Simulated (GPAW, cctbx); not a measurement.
## BePd: deformation density and structure factors from DFT

Question: by how much does bonding change the X-ray structure factors of BePd, how firmly does DFT give the change, and what does a routine refinement make of it?

The structure was built from the caesium chloride structure type, with a starting volume within about 10 % of a database entry's, and then relaxed; it need not be the stable form. All numbers below are calculated.

## 1. Find the equilibrium geometry

The density hangs on the geometry, so cell and atoms are relaxed first, with the symmetry held. The cutoff is set higher than for the density because stress converges slowly with plane waves.

Settings: GPAW 26.7.0, PBE, 570 eV, 7×7×7 k-points, Fermi–Dirac width 0.1 eV, BFGS to 0.03 eV/Å.

```text
cell
1.0
     2.742010405    0.000000000    0.000000000
     0.000000000    2.742010405    0.000000000
     0.000000000    0.000000000    2.742010405
Be Pd
1 1
Direct
0.000000000 0.000000000 0.000000000
0.500000000 0.500000000 0.500000000
```

```console
$ OMP_NUM_THREADS=1 mpirun -n 4 gpaw python run.py > gpaw.log
```

```text
BFGS:    0       -8.615477        1.372081
BFGS:    1       -8.683133        0.925877
BFGS:    2       -8.744808        0.098021
BFGS:    3       -8.745631        0.009702
cell  2.8327 2.8327 2.8327  90.00 90.00 90.00
volume 22.731 A^3, largest force 0.000 eV/A, largest stress 0.14 GPa
```

After 3 steps the volume has changed by +10.3 % and the energy by -0.130 eV; the largest stress left is 0.14 GPa. It took 7.5 s on 4 cores of Arm Neoverse V2 (shared host), peak memory 0.62 GiB.

Relaxed structure: Pm-3m (no. 221), a = 2.8327 Å, b = 2.8327 Å, c = 2.8327 Å, α = 90.00°, β = 90.00°, γ = 90.00°.

| atom | mult. | x | y | z |
| --- | --- | --- | --- | --- |
| Pd1 | 1 | 1/2 | 1/2 | 1/2 |
| Be1 | 1 | 0 | 0 | 0 |

## 2. Density and charge transfer

X-rays see the whole electron density, so the PAW density is rebuilt with its core regions. Subtracting spherical free atoms from the same code cancels the cores and leaves the deformation density Δρ, the part due to bonding.

Settings: PBE, 450 eV, 8×8×8 k-points, Fermi–Dirac width 0.1 eV; primitive cell of 2 atoms.

```console
$ OMP_NUM_THREADS=1 mpirun -n 4 gpaw python run.py > gpaw.log
```

```text
|iter:   1|       0s |  -12.042226 | +0.45 |       |
|iter:   2|       0s |  -10.844726 | -1.69 | -0.74 |
|iter:   3|       0s |   -8.769890 | -0.62 | -0.84 |
...
|iter:   6|       1s |   -8.726317 | -5.10 | -3.03 |
|iter:   7|       1s |   -8.726313c| -5.95 | -3.47 |
|iter:   8|       1s |   -8.726313c| -7.61c| -4.29c|
```

```text
grid (28, 28, 28)  electrons 50.000  moved by bonding 0.528 e
deformation density beyond 0.5 A of the nuclei: max 0.050, min -0.303 e/A^3
atom        x       y       z   Voronoi charge  moment
Pd1    0.5000  0.5000  0.5000      0.320       0.00
Be2    0.0000  0.0000  0.0000     -0.320       0.00
mean inner potential of superposed free atoms 22.997 V
total magnetic moment 0.000 muB
```

Deformation density in a plane through the shortest contact of the Pd atom at the origin, in 0.01 e/Å³ (clipped at ±99); x from -1.6 to 4.1 Å, y from 2.4 down to -2.4 Å:

```text
  .   . -10   3   2   2   .   .   2   3   1 -12   .   .   . -10
  . -25 -10   3   3   1   .   .   1   3   2 -12 -11   . -25 -10
-16 -14  -2   4   4   2   1   1   1   3   3  -3 -10 -16 -14  -2
  1   2   5   4   3   3   3   3   3   3   3   4   2   1   2   5
  4   5   2  -8 -12  -8  -2   3   3   2   1   2   2   4   5   2
  2   4  -6 -26   . -12 -13   1   3   1   3   .   1   2   4  -6
  2   3  -8  -8   .   . -14  -1   3   1   .   .   4   2   3  -8
  2   3  -6 -18   . -28 -15   1   4   1   4   .   1   2   3  -6
  3   4   2  -5 -10 -12  -3   4   5   3   2   1   1   3   4   2
  3   3   3   4   3   3   5   4   1   1   3   3   3   3   3   3
  2   1   1   2   3   5   3  -8 -18 -13  -7   1   4   2   1   1
  2   3   .   4   1   4  -2 -19   .   . -18  -5   3   2   3   .
  2   .   .   .   1   4  -3 -16   .   . -14  -6   4   2   .   .
```

Atoms in or within 0.15 Å of the plane: Pd (3.3, 2.3), Pd (1.6, -2.3), Pd (0.0, 0.0), Be (2.5, 0.0), Be (0.8, 2.3), Be (-0.8, -2.3) Å. Dots mark points within about 0.45 Å of a nucleus; large values next to them are atomic features.

Be gains most (-0.32 e) and Pd loses most (+0.32 e), which isn't the order of electronegativity: valence and coordination count too, and Voronoi cells cut space at the midplane whatever the atoms' sizes. Along the shortest contact from the Pd atom at the map's origin, Pd–Be at 2.45 Å, Δρ is +0.03 e/Å³ at the midpoint: little piles up between the atoms. At the midpoints of other shortest contacts it is +0.05 (Pd–Pd, 2.83 Å) and +0.03 (Be–Be, 2.83 Å) e/Å³. Point values carry grid noise of about 0.01 e/Å³. The run needed 8 iterations, 4.2 s.

## 3. Structure factors

The Fourier components of Δρ, added to those of the free atoms, give the static X-ray structure factors; the Mott–Bethe relation turns them into the Fourier components V of the potential that fast electrons feel.

```text
static structure factors of the conventional cell: F in electrons, V (Mott-Bethe) in volts
   h  k  l      d  |F| table  |F| free   |F| DFT   change   |V| free  |V| DFT  change %
   0  1  0  2.8327    36.501    36.407    36.043   -0.364     9.049    9.638      6.5
   0  1  1  2.0030    36.125    36.105    35.864   -0.241    11.242   11.437      1.7
   1  1  1  1.6355    29.557    29.565    29.492   -0.073     6.707    6.746      0.6
   0  2  0  1.4164    30.552    30.566    30.553   -0.013     7.861    7.867      0.1
   0  2  1  1.2668    25.649    25.699    25.748    0.049     5.275    5.259     -0.3
   1  2  1  1.1564    27.222    27.273    27.353    0.080     6.129    6.107     -0.4
   0  2  2  1.0015    24.980    25.040    25.111    0.071     5.048    5.034     -0.3
   1  2  2  0.9442    21.489    21.552    21.621    0.069     3.676    3.664     -0.3
   0  3  0  0.9442    21.489    21.552    21.577    0.025     3.676    3.672     -0.1
```

The largest X-ray change is -0.36 e on 010, 1.0 % of |F|. For electrons V goes as (Z − F)/g², so a change of F counts against Z − F, which is small at low angle and wherever the atoms' terms cancel: |V| of 010 moves by +6.5 % (9.05 to 9.64 V) against -1.0 % in |F|. The last three rows change by 0.07 e or less, against 0.36 e at the top: the effect is concentrated at low angle. The tabulated Hartree–Fock atoms differ from the free DFT atoms by up to 0.09 e, so the choice of reference atom matters too.

## 4. The functional ladder

The same geometry is run with other functionals, to see whether the bonding signal is larger than the spread between approximations. Free atoms are LDA for LDA and PBE otherwise; meta-GGAs and hybrids keep PBE cores. Any other changed setting is in the row's label.

| run | ΔF 010 (e) | ΔF 011 (e) | ΔF 121 (e) | q(Be) (e) | moved (e) | time |
| --- | --- | --- | --- | --- | --- | --- |
| PBE | -0.364 | -0.241 | +0.080 | -0.320 | 0.528 | 4.2 s |
| LDA | -0.362 | -0.241 | +0.075 | -0.312 | 0.520 | 3.8 s |
| revPBE | -0.358 | -0.240 | +0.080 | -0.318 | 0.520 | 4.2 s |
| r2SCAN | -0.337 | -0.240 | +0.077 | -0.301 | 0.504 | 6.2 s |
| PBE 300 eV | -0.369 | -0.245 | +0.090 | -0.319 | 0.554 | 3.7 s |
| PBE 650 eV | -0.364 | -0.241 | +0.080 | -0.320 | 0.534 | 5.2 s |
| PBE 3×3×3 | -0.339 | -0.254 | +0.083 | -0.285 | 0.524 | 3.4 s |
| PBE width 1.2 (unsound) | -0.410 | -0.239 | +0.082 | -0.372 | 0.569 | 4 s |

At the base's settings ΔF(010) spans -0.364 to -0.337 e, a spread of 7 % of the PBE value; over the three listed reflections the spread is at most 7 %, so sign and size hold across the functionals. The run marked unsound (smearing far too wide) misses ΔF(010) by 0.046 e. Times are from shared hosts.

## 5. What a spherical-atom refinement makes of it

Routine crystallography fits spherical atoms. To see the bias, intensities are simulated from tabulated atoms plus the DFT change ΔF, so that bonding alone can misfit (750 reflections of the full sphere, merged to the counts below, to 0.5 Å, 1.5 % proportional noise plus counting noise, assumed isotropic U as listed, Δρ smeared by the mean U) and refined with cctbx over different ranges.

| range | data | R1 | GooF | U Pd1 (true 0.0029) | U Be1 (true 0.0057) | largest shift (Å) | Δρ max, min (e/Å³) |
| --- | --- | --- | --- | --- | --- | --- | --- |
| all data | 34 | 0.0029 | 1.29 | 0.0029 | 0.0059 | 0.0000 | 0.18, -0.28 |
| low resolution, d > 0.84 | 11 | 0.0028 | 1.38 | 0.0025 | 0.0048 | 0.0000 | 0.12, -0.09 |
| high order, d < 0.75 | 20 | 0.0019 | 1.03 | 0.0029 | 0.0060 | 0.0000 | 0.11, -0.07 |
| occupancies free, d > 0.7 | 15 | 0.0032 | 1.52 | 0.0028 | 0.0060 | 0.0000 | 0.12, -0.19 |

With all data GooF is 1.29, so at this noise the bonding hardly shows; the top residual peak, near noise level, lies 1.42 Å from Pd and 1.42 Å from Pd, between them. No U is off by more than 3 s.u. at low resolution. Symmetry fixes every coordinate, so the shifts are zero by construction. With Pd1 held at 1 and the scale free, the other occupancies refine to Be1 1.010(0.038), within three s.u. of full.

## 6. Answer

Bonding moves 0.53 e in the primitive cell of BePd and changes the structure factors of the conventional cell in the table above by at most 0.36 e (010, 1.0 %). The shortest bond, Pd–Be, has Δρ = +0.03 e/Å³ at its midpoint. At the base's settings ΔF(010) spans -0.364 to -0.337 e, a spread of 7 % of the PBE value; over the three listed reflections the spread is at most 7 %, so sign and size hold across the functionals. With all data GooF is 1.29, so at this noise the bonding hardly shows. Limits: static density, frozen cores, no spin–orbit coupling.

[Outputs are excerpts: Python notices, other lines and further rows are left out; steps that failed or that the build refused (PBEsol, TPSS) are not shown.]

[Logs are printed without paths, hosts, clocks, repeated set-up lines and the standing remarks that a program may print on its own settings, such as how far it seeks lower states.]
